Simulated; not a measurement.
## Simulated STM of Rh(110)-(1x3) missing row

Wanted: filled- and empty-state images of Rh(110)-(1x3) missing row.

Main program and level: unnamed code; plane-wave DFT, LDA, built-in PAW, in the first sound run; inputs show where later runs differ.

## 1. Set-up

The cell holds 14 atoms: 14 Rh. Cell: a = 11.400 Å, b = 2.687 Å, c = 22.374 Å, α = 90.0°, β = 90.0°, γ = 90.0°. Vacuum lies along c.

## 2. Relaxing the slab

The structure is relaxed first, because levels and dipoles at a surface follow the positions of the outer atoms.

input.yaml reads:

```yaml
crystal:
  lattice:
    - [11.4, 0.0, 0.0]
    - [0.0, 2.6870057685, 0.0]
    - [0.0, 0.0, 22.374011537]
  atoms:
    - { symbol: Rh, position: [0.0, 0.0, 0.3799050513] }
    - { symbol: Rh, position: [0.33333333, 0.0, 0.3799050513] }
    - { symbol: Rh, position: [0.66666667, 0.0, 0.3799050513] }
    - { symbol: Rh, position: [0.16666667, 0.5, 0.4399525256] }
    - { symbol: Rh, position: [0.5, 0.5, 0.4399525256] }
    - { symbol: Rh, position: [0.83333333, 0.5, 0.4399525256] }
    - { symbol: Rh, position: [0.0, 0.0, 0.5] }
    - { symbol: Rh, position: [0.33333333, 0.0, 0.5] }
    - { symbol: Rh, position: [0.66666667, 0.0, 0.5] }
    - { symbol: Rh, position: [0.16666667, 0.5, 0.5600474744] }
    - { symbol: Rh, position: [0.5, 0.5, 0.5600474744] }
    - { symbol: Rh, position: [0.83333333, 0.5, 0.5600474744] }
    - { symbol: Rh, position: [0.0, 0.0, 0.6200949487] }
    - { symbol: Rh, position: [0.33333333, 0.0, 0.6200949487] }
kpoints:
  mp_grid: { grid: [3, 10, 1] }
hamiltonian:
  xc: lda
scf:
  occupations: { method: fermi_dirac, width: 0.1 }
  convergence: { dr2_threshold: 1.0e-08 }
efield:
  axis: 3
  dipole_correction: true
  ramp_position: 0.97
  ramp_width: 0.06
relax:
  f_tol: 0.015
  max_steps: 90
  constraints: [{ sites: [0, 1, 2, 3, 4, 5] }]
output:
  write_potential: true
  write_density: true
  volumetric_format: npy
```

Started as:

```console
$ dft run input.yaml --threads 4 --pin off --max-ram 6144MiB --backend cpu --events-out ev --progress --plain --runs-dir out
```

Numbers of over 12 decimals in the logs are rounded to 6 here.

The program printed:

```text
Engine: dft, aarch64-unknown-linux-gnu
Pseudopotentials: kind: paw
Pseudopotential: Rh, paw, valence charge 17, recommended cutoff 420 eV (normal), Rh.paw
Functional definition: SPW92
  exchange = slater_x
  correlation = pw_c
Crystal: 14 atoms, lattice volume = 685.358 Å³
Basis set: ecut = 420 eV, 13465 PW (Γ)
Bands: 143, of which v1, the nominal top of the filled ones, is band 119 counted from 1 (118 counted from 0)
Symmetry: 4 space group operations
Space group: Pmm2 (ITA 25), of the structure as read, at distance tolerance 8.8e-5 Å
k-points: 12 of 30
Non-local potential: Rh, projectors of the file, l = 0: 3, l = 1: 2, l = 2: 2, l = 3: 1
PAW form: soft (Blöchl's): semilocal exchange-correlation on the pseudo side does not see the compensation charge
PAW frozen core: Rh, regenerated for the run's functional, and the local potential with it (the file was generated under x = pbe(κ = 0.804, μ = 0.219515), c = pbe(β = 0.066725))
PAW one-centre angular grid: Rh, 590 points (default); XC on 64 Gauss nodes
Initial density: superposition of atomic densities (neutral atoms: chi_scale 0, normalization atom), corrected by the library's trained network
Initial wavefunctions: pseudopotential atomic-orbital guess
Functional: x = slater, c = lda
SCF iter   1: F=—  HF=-87888.628101 eV  |F-HF|=—  |Δ(HF+E_count)|=         —  Δρ=9.80e-3  dr2=1.10e0  ethr=1.77e-3  p=-0.027 e·Å  D=-7.07e-3 V/Å  ΔV_dip=0.16 eV  dr2_dipole=9.26e-2  V_vac-E_F(+/−)=4.78/4.62 eV  ⟨swp⟩=8.8  Hψ=8145  notcnv=0  defer=17
efield: sawtooth ramp at fractional position 0.9700 (set: `efield.ramp_position`, or a place that a band, a saddle search or an elastic batch's reference lends), width 0.0600; the density the first Hamiltonian is built on has a dipole p = -0.027 e·Å; the dipole correction subtracts the counter field D = -7.07e-3 V/Å, which shifts the + side's vacuum level by +0.16 eV against the − side's; the planar-averaged density in the ramp window peaks in size at 2.0e-5 e/Å³
preconditioner: auto → LDOS  [metal: Δε(μ)=0.026 eV  Ē_g=4.920 eV  σ=0.100 eV  W_gap=0.06  n_scr=108 (ndim 8)  ℏωp=15.9 eV  f_vac=0.638  D(μ)=27.45/eV (n_scr^D=216)  β→1.0]
SCF iter   2: F=—  HF=-87888.582209 eV  |F-HF|=—  |Δ(HF+E_count)|=   4.59e-2  Δρ=6.39e-3  dr2=1.95e-1  ethr=4.64e-4  p=-0.022 e·Å  D=-5.93e-3 V/Å  ΔV_dip=0.13 eV  dr2_dipole=1.16e-4  V_vac-E_F(+/−)=5.08/4.94 eV  ⟨swp⟩=2.0  Hψ=2967  notcnv=0  defer=42
SCF iter   3: F=—  HF=-87888.540475 eV  |F-HF|=—  |Δ(HF+E_count)|=   4.17e-2  Δρ=2.14e-3  dr2=3.32e-2  ethr=8.21e-5  p=-0.023 e·Å  D=-5.98e-3 V/Å  ΔV_dip=0.13 eV  dr2_dipole=3.80e-4  V_vac-E_F(+/−)=5.05/4.92 eV  ⟨swp⟩=3.3  Hψ=4031  notcnv=0  defer=42
SCF iter   4: F=—  HF=-87888.534594 eV  |F-HF|=—  |Δ(HF+E_count)|=   5.88e-3  Δρ=5.73e-4  dr2=4.12e-3  ethr=1.39e-5  p=-0.022 e·Å  D=-5.71e-3 V/Å  ΔV_dip=0.13 eV  dr2_dipole=5.09e-5  V_vac-E_F(+/−)=5.07/4.94 eV  ⟨swp⟩=2.1  Hψ=2405  notcnv=0  defer=42
SCF iter   5: F=—  HF=-87888.534337 eV  |F-HF|=—  |Δ(HF+E_count)|=   2.57e-4  Δρ=1.91e-4  dr2=3.62e-4  ethr=1.73e-6  p=-0.021 e·Å  D=-5.61e-3 V/Å  ΔV_dip=0.13 eV  dr2_dipole=6.15e-7  V_vac-E_F(+/−)=5.08/4.95 eV  ⟨swp⟩=2.1  Hψ=2446  notcnv=0  defer=42
SCF iter   6: F=—  HF=-87888.534470 eV  |F-HF|=—  |Δ(HF+E_count)|=   1.33e-4  Δρ=5.81e-5  dr2=4.89e-5  ethr=1.52e-7  p=-0.021 e·Å  D=-5.48e-3 V/Å  ΔV_dip=0.12 eV  dr2_dipole=2.42e-7  V_vac-E_F(+/−)=5.08/4.96 eV  ⟨swp⟩=2.1  Hψ=2204  notcnv=0  defer=42
SCF iter   7: F=—  HF=-87888.534474 eV  |F-HF|=—  |Δ(HF+E_count)|=   4.07e-6  Δρ=2.36e-5  dr2=7.97e-6  ethr=2.06e-8  p=-0.021 e·Å  D=-5.44e-3 V/Å  ΔV_dip=0.12 eV  dr2_dipole=4.00e-9  V_vac-E_F(+/−)=5.08/4.96 eV  ⟨swp⟩=2.1  Hψ=2420  notcnv=0  defer=42
SCF iter   8: F=—  HF=-87888.534644 eV  |F-HF|=—  |Δ(HF+E_count)|=   1.70e-4  Δρ=8.38e-6  dr2=1.05e-6  ethr=3.35e-9  p=-0.020 e·Å  D=-5.41e-3 V/Å  ΔV_dip=0.12 eV  dr2_dipole=2.57e-8  V_vac-E_F(+/−)=5.08/4.96 eV  ⟨swp⟩=2.2  Hψ=2274  notcnv=0  defer=40
SCF iter   9: F=—  HF=-87888.534645 eV  |F-HF|=—  |Δ(HF+E_count)|=   1.46e-6  Δρ=3.14e-6  dr2=1.02e-7  ethr=4.42e-10  p=-0.020 e·Å  D=-5.41e-3 V/Å  ΔV_dip=0.12 eV  dr2_dipole=1.86e-10  V_vac-E_F(+/−)=5.09/4.96 eV  ⟨swp⟩=2.2  Hψ=2435  notcnv=0  defer=40
SCF iter  10: F=—  HF=-87888.534646 eV  |F-HF|=—  |Δ(HF+E_count)|=   3.43e-7  Δρ=1.16e-6  dr2=1.48e-8  ethr=4.28e-11  p=-0.020 e·Å  D=-5.40e-3 V/Å  ΔV_dip=0.12 eV  dr2_dipole=2.67e-10  V_vac-E_F(+/−)=5.09/4.96 eV  ⟨swp⟩=2.6  Hψ=2562  notcnv=0  defer=40
SCF iter  11: F=-87888.534646 eV  HF=-87888.534646 eV  |F-HF|=3.33e-9  |Δ(HF+E_count)|=   5.76e-8  Δρ=4.55e-7  dr2=2.78e-9  ethr=4.20e-12  p=-0.020 e·Å  D=-5.40e-3 V/Å  ΔV_dip=0.12 eV  dr2_dipole=1.91e-11  V_vac-E_F(+/−)=5.09/4.96 eV  ⟨swp⟩=9.0  Hψ=11390  notcnv=0
SCF 1 converged in 11 iterations: F = -87888.534646 eV  dr2 = 2.78e-9
  greatest PAW one-centre occupation: 1.000 electrons in one spin orbital (limit 2), on the Rh atom at site 7 (counted from 0), in its partial waves of l = 0
relax step   1: F+E_penalty+E_count = -87888.53464560 eV  Δ(F+E_penalty+E_count) = +0.000e0 eV  max|allowed force component| = 1.808e0 eV/Å  Δτ_max = 0.0000 Å  (11 SCF iters, accepted)
Initial density: handed on by an earlier stage of this run
Initial wavefunctions: those handed on with the density
SCF iter   1: F=—  HF=-87889.256323 eV  |F-HF|=—  |Δ(HF+E_count)|=         —  Δρ=1.83e-2  dr2=1.05e1  ethr=3.10e-3  p=-0.020 e·Å  D=-5.40e-3 V/Å  ΔV_dip=0.12 eV  dr2_dipole=2.50e0  V_vac-E_F(+/−)=5.04/4.92 eV  ⟨swp⟩=5.5  Hψ=4262  notcnv=0  defer=21
efield: sawtooth ramp at fractional position 0.9700 (set: `efield.ramp_position`, or a place that a band, a saddle search or an elastic batch's reference lends), width 0.0600; the density the first Hamiltonian is built on has a dipole p = -0.020 e·Å; the dipole correction subtracts the counter field D = -5.40e-3 V/Å, which shifts the + side's vacuum level by +0.12 eV against the − side's; the planar-averaged density in the ramp window peaks in size at 3.9e-6 e/Å³
preconditioner: auto → LDOS  [metal: Δε(μ)=0.030 eV  Ē_g=5.101 eV  σ=0.100 eV  W_gap=0.07  n_scr=108 (ndim 8)  ℏωp=15.9 eV  f_vac=0.644  D(μ)=26.72/eV (n_scr^D=216)  β→1.0]
SCF iter   2: F=—  HF=-87889.023559 eV  |F-HF|=—  |Δ(HF+E_count)|=   2.33e-1  Δρ=7.15e-3  dr2=2.53e-1  ethr=3.10e-3  p=-0.006 e·Å  D=-1.49e-3 V/Å  ΔV_dip=0.03 eV  dr2_dipole=7.09e-3  V_vac-E_F(+/−)=5.03/5.00 eV  ⟨swp⟩=2.0  Hψ=2075  notcnv=0  defer=45
[...]
SCF 3 converged in 11 iterations: F = -87889.120711 eV  dr2 = 1.92e-9
relax step   3: F+E_penalty+E_count = -87889.12071104 eV  Δ(F+E_penalty+E_count) = -8.889e-2 eV  max|allowed force component| = 1.944e-1 eV/Å  Δτ_max = 0.0895 Å  (11 SCF iters, accepted)
[...]
relax step   4: F+E_penalty+E_count = -87889.12461512 eV  Δ(F+E_penalty+E_count) = -3.904e-3 eV  max|allowed force component| = 5.241e-2 eV/Å  Δτ_max = 0.0124 Å  (8 SCF iters, accepted)
SCF iter   1: F=—  HF=-87889.124993 eV  |F-HF|=—  |Δ(HF+E_count)|=         —  Δρ=4.21e-4  dr2=1.30e-3  ethr=8.00e-6  p=-0.031 e·Å  D=-8.18e-3 V/Å  ΔV_dip=0.18 eV  dr2_dipole=3.03e-4  V_vac-E_F(+/−)=5.10/4.91 eV  ⟨swp⟩=2.0  Hψ=3067  notcnv=0  defer=46
efield: sawtooth ramp at fractional position 0.9700 (set: `efield.ramp_position`, or a place that a band, a saddle search or an elastic batch's reference lends), width 0.0600; the density the first Hamiltonian is built on has a dipole p = -0.031 e·Å; the dipole correction subtracts the counter field D = -8.18e-3 V/Å, which shifts the + side's vacuum level by +0.18 eV against the − side's; the planar-averaged density in the ramp window peaks in size at 5.3e-7 e/Å³
preconditioner: auto → LDOS  [metal: Δε(μ)=0.004 eV  Ē_g=5.156 eV  σ=0.100 eV  W_gap=0.01  n_scr=108 (ndim 8)  ℏωp=15.9 eV  f_vac=0.647  D(μ)=26.16/eV (n_scr^D=200)  β→1.0]
SCF iter   2: F=—  HF=-87889.124883 eV  |F-HF|=—  |Δ(HF+E_count)|=   1.10e-4  Δρ=2.37e-4  dr2=2.35e-4  ethr=5.45e-7  p=-0.033 e·Å  D=-8.63e-3 V/Å  ΔV_dip=0.19 eV  dr2_dipole=4.24e-7  V_vac-E_F(+/−)=5.10/4.91 eV  ⟨swp⟩=2.2  Hψ=3137  notcnv=0  defer=46
SCF iter   3: F=—  HF=-87889.124843 eV  |F-HF|=—  |Δ(HF+E_count)|=   4.01e-5  Δρ=7.50e-5  dr2=4.30e-5  ethr=9.86e-8  p=-0.032 e·Å  D=-8.47e-3 V/Å  ΔV_dip=0.19 eV  dr2_dipole=5.92e-8  V_vac-E_F(+/−)=5.10/4.91 eV  ⟨swp⟩=2.6  Hψ=2965  notcnv=0  defer=46
SCF iter   4: F=—  HF=-87889.124853 eV  |F-HF|=—  |Δ(HF+E_count)|=   9.94e-6  Δρ=2.00e-5  dr2=5.88e-6  ethr=1.80e-8  p=-0.032 e·Å  D=-8.51e-3 V/Å  ΔV_dip=0.19 eV  dr2_dipole=1.56e-7  V_vac-E_F(+/−)=5.10/4.91 eV  ⟨swp⟩=3.0  Hψ=3058  notcnv=0  defer=46
SCF iter   5: F=—  HF=-87889.124998 eV  |F-HF|=—  |Δ(HF+E_count)|=   1.45e-4  Δρ=8.79e-6  dr2=1.34e-6  ethr=2.47e-9  p=-0.032 e·Å  D=-8.51e-3 V/Å  ΔV_dip=0.19 eV  dr2_dipole=1.09e-8  V_vac-E_F(+/−)=5.10/4.91 eV  ⟨swp⟩=2.1  Hψ=2396  notcnv=0  defer=46
SCF iter   6: F=—  HF=-87889.124999 eV  |F-HF|=—  |Δ(HF+E_count)|=   9.06e-7  Δρ=3.31e-6  dr2=1.23e-7  ethr=5.65e-10  p=-0.032 e·Å  D=-8.52e-3 V/Å  ΔV_dip=0.19 eV  dr2_dipole=5.80e-10  V_vac-E_F(+/−)=5.10/4.91 eV  ⟨swp⟩=1.7  Hψ=2032  notcnv=0  defer=46
SCF iter   7: F=—  HF=-87889.124999 eV  |F-HF|=—  |Δ(HF+E_count)|=   3.61e-7  Δρ=1.16e-6  dr2=1.36e-8  ethr=5.19e-11  p=-0.032 e·Å  D=-8.52e-3 V/Å  ΔV_dip=0.19 eV  dr2_dipole=1.31e-10  V_vac-E_F(+/−)=5.10/4.91 eV  ⟨swp⟩=2.0  Hψ=2287  notcnv=0  defer=46
SCF iter   8: F=-87889.125000 eV  HF=-87889.124999 eV  |F-HF|=7.92e-9  |Δ(HF+E_count)|=   8.90e-8  Δρ=4.60e-7  dr2=2.80e-9  ethr=4.20e-12  p=-0.032 e·Å  D=-8.52e-3 V/Å  ΔV_dip=0.19 eV  dr2_dipole=2.40e-12  V_vac-E_F(+/−)=5.10/4.91 eV  ⟨swp⟩=9.2  Hψ=11514  notcnv=0
SCF 5 converged in 8 iterations: F = -87889.125000 eV  dr2 = 2.80e-9
relax step   5: F+E_penalty+E_count = -87889.12499951 eV  Δ(F+E_penalty+E_count) = -3.844e-4 eV  max|allowed force component| = 7.849e-3 eV/Å  Δτ_max = 0.0089 Å  (8 SCF iters, accepted)
NSCF: frozen V_eff on 12 k-points
the band table was solved once a step of the walk had ended and its energy, with any forces and stress, was formed, with the checks that follow a solve (7862 applications of the Hamiltonian). They found nothing against the state; the energy, forces and stress were not computed again (output.eigenvalues in the input reference)
WARN: The output density's exchange-correlation potential varies sharply where the density is thin. Do not read a vacuum level from v_tot or v_xc, or from such a field of the output density. On a cell that repeats whose density bears no net charge and no dipole along the vacuum's axis use v_es (v_loc + v_h of the components); under efield.dipole_correction with no amplitude use v_es + v_field, which holds any externa [...]
SCF converged after 8 iterations
Free energy (F): -87889.125000 eV
Harris-Foulkes:  -87889.124999 eV  (|F-HF|=7.92e-9)
Internal energy: -87888.270818 eV  (E = F + TS)
E sigma→0 (E₀):  -87888.697909 eV
Entropy (-TS):   -0.854182 eV (-61.013 meV/atom)
Fermi energy:    2.593211 eV
Dipole field:    D = -0.008520 V/Å  (p = -0.032269 e·Å, saw-weighted, corrected)
Work function:   Φ+ = 5.1005 eV   Φ− = 4.9099 eV
Levels:          The Fermi level and band energies are counted from a zero that moves with the ramp; work functions are not
--- Per-component energies (eV) ---
  E_band       = -5824.773956
  E_kinetic    = 8017.321063
  E_local      = -353923.736264  (includes V_loc(G=0)·N_el)
  E_nonlocal   = 5064.555534
  E_hartree    = 171369.384685
  E_xc         = -3072.272045
  E_vxc        = -3872.855560  (∫ρ·V_xc dr)
  E_paw        = -48501.229749  (= ΣΔE_a)
  E_vpaw       = -3848.289872  (= ΣTr[D̂ρ^β])
  E_aug_tail   = 0.010575  (compensation charges beyond the density's cutoff)
  E_efield     = 0.000137  (sawtooth field / dipole correction)
  E_vefield    = -0.548937  (∫n·V_field dr)
  E_ewald      = 133148.980494
  E_core_change = 8.714751  (= ΣΔE_core)
  E_smearing   = -0.854182  (= −TS)
  E_closure    = 0.000000  (closes the sum)
  Σ components = -87889.125000   (vs F -87889.125000, Δ=0.00e0)
--- Forces (eV/Å), atoms counted from 1 ---
  atom   1  Rh    -0.04136467     0.00000000     1.01698570
  atom   2  Rh     0.04136467     0.00000000     1.01698570
  atom   3  Rh     0.00000000     0.00000000     1.40346546
  atom   4  Rh     0.00000000     0.00000000    -0.96897281
  atom   5  Rh     0.30199687     0.00000000    -1.22816442
  atom   6  Rh    -0.30199687     0.00000000    -1.22816442
  atom   7  Rh     0.00259066     0.00000000    -0.00232551
  atom   8  Rh    -0.00259066     0.00000000    -0.00232551
  atom   9  Rh     0.00000000     0.00000000     0.00224261
  atom  10  Rh     0.00000000     0.00000000    -0.00784891
  atom  11  Rh    -0.00271938     0.00000000    -0.00454651
  atom  12  Rh     0.00271938     0.00000000    -0.00454651
  atom  13  Rh     0.00030380     0.00000000     0.00347036
  atom  14  Rh    -0.00030380     0.00000000     0.00347036
  max |Σ_I F_I| component: 2.74e-4 eV/Å
--- Band table (eV; the first three rows and the last of 12) ---
  k-point 0: bands = [... 115 lower, 2.0831, 2.1705, 2.2780, 2.3384, 2.4645, 2.5725, 2.6045, 2.6859, ... 20 higher]
  k-point 1: bands = [... 115 lower, 2.0725, 2.1609, 2.2540, 2.3059, 2.3216, 2.4778, 2.5433, 2.5944, ... 20 higher]
  k-point 2: bands = [... 115 lower, 2.0913, 2.1073, 2.1233, 2.2625, 2.3485, 2.3640, 2.4983, 2.5559, ... 20 higher]
  k-point 11: bands = [... 115 lower, 2.9881, 3.0755, 3.1241, 3.1529, 3.2417, 3.2860, 3.3658, 3.3811, ... 20 higher]
--- Relaxed structure (5 steps of the walk, 5 accepted, 0 SCFs on fresh bases) ---
  F+E_penalty+E_count = -87889.12499951 eV   max|allowed force component| = 7.849e-3 eV/Å
  atoms:
    - { symbol: Rh, position: [1.666666669754489e-9, 0.0, 0.379905] }
    - { symbol: Rh, position: [0.333333, 0.0, 0.379905] }
    - { symbol: Rh, position: [0.666667, 0.0, 0.379905] }
    - { symbol: Rh, position: [0.166667, 0.500000, 0.439953] }
    - { symbol: Rh, position: [0.500000, 0.500000, 0.439953] }
    - { symbol: Rh, position: [0.833333, 0.500000, 0.439953] }
    - { symbol: Rh, position: [0.00150403, 0.0, 0.494348] }
    - { symbol: Rh, position: [0.331829, 0.0, 0.494348] }
    - { symbol: Rh, position: [0.666667, 0.0, 0.498586] }
    - { symbol: Rh, position: [0.166667, 0.500000, 0.558993] }
    - { symbol: Rh, position: [0.497737, 0.500000, 0.554723] }
    - { symbol: Rh, position: [0.835596, 0.500000, 0.554723] }
    - { symbol: Rh, position: [-0.001409, 0.0, 0.607612] }
    - { symbol: Rh, position: [0.334742, 0.0, 0.607612] }
```

Run time: 3.1 min. Hardware: 4 threads of Arm Neoverse V1, shared host; peak memory 2.2 GiB; 12 min of CPU time.

Relaxation path:

| step | energy less that of the first step (eV) | largest force component (eV/Å) |
| --- | --- | --- |
| 1 | 0.0000 | 1.8084 |
| 2 | -0.4972 | 0.5741 |
| 3 | -0.5861 | 0.1944 |
| 4 | -0.5900 | 0.0524 |
| 5 | -0.5904 | 0.0078 |

The run keeps the 4 symmetry operations that it works with, so distortions that break them were not tested.

The atoms that moved most (Å):

| atom | dx | dy | dz | length |
| --- | --- | --- | --- | --- |
| Rh14 | 0.016 | 0.000 | -0.279 | 0.280 |
| Rh13 | -0.016 | 0.000 | -0.279 | 0.280 |
| Rh7 | 0.017 | 0.000 | -0.126 | 0.128 |
| Rh8 | -0.017 | 0.000 | -0.126 | 0.128 |
| Rh12 | 0.026 | 0.000 | -0.119 | 0.122 |
| Rh11 | -0.026 | 0.000 | -0.119 | 0.122 |
| Rh9 | 0.000 | 0.000 | -0.032 | 0.032 |
| Rh10 | 0.000 | 0.000 | -0.024 | 0.024 |

This step gave:

```
energy at zero smearing        : -87888.6979 eV
work function, upper face      : 5.101 eV
work function, lower face      : 4.910 eV
dipole along the normal        : -0.03227 e·Å
step between the vacuum levels : 0.1906 eV
```

The relaxation took 5 steps and lowered the energy by 0.59 eV; the largest force on the free atoms ends at 0.0078 eV/Å.

The work function of the upper face is 5.10 eV.

(Part 1 of 3 ends here.)

[Logs are printed without paths, hosts, clocks, repeated set-up lines and the standing remarks that a program may print on its own settings, such as how far it seeks lower states.]

[Hosts, paths, dates, database ids (printed as entryN), source tags and the programs' standing remarks are cut or masked in the printed files.]
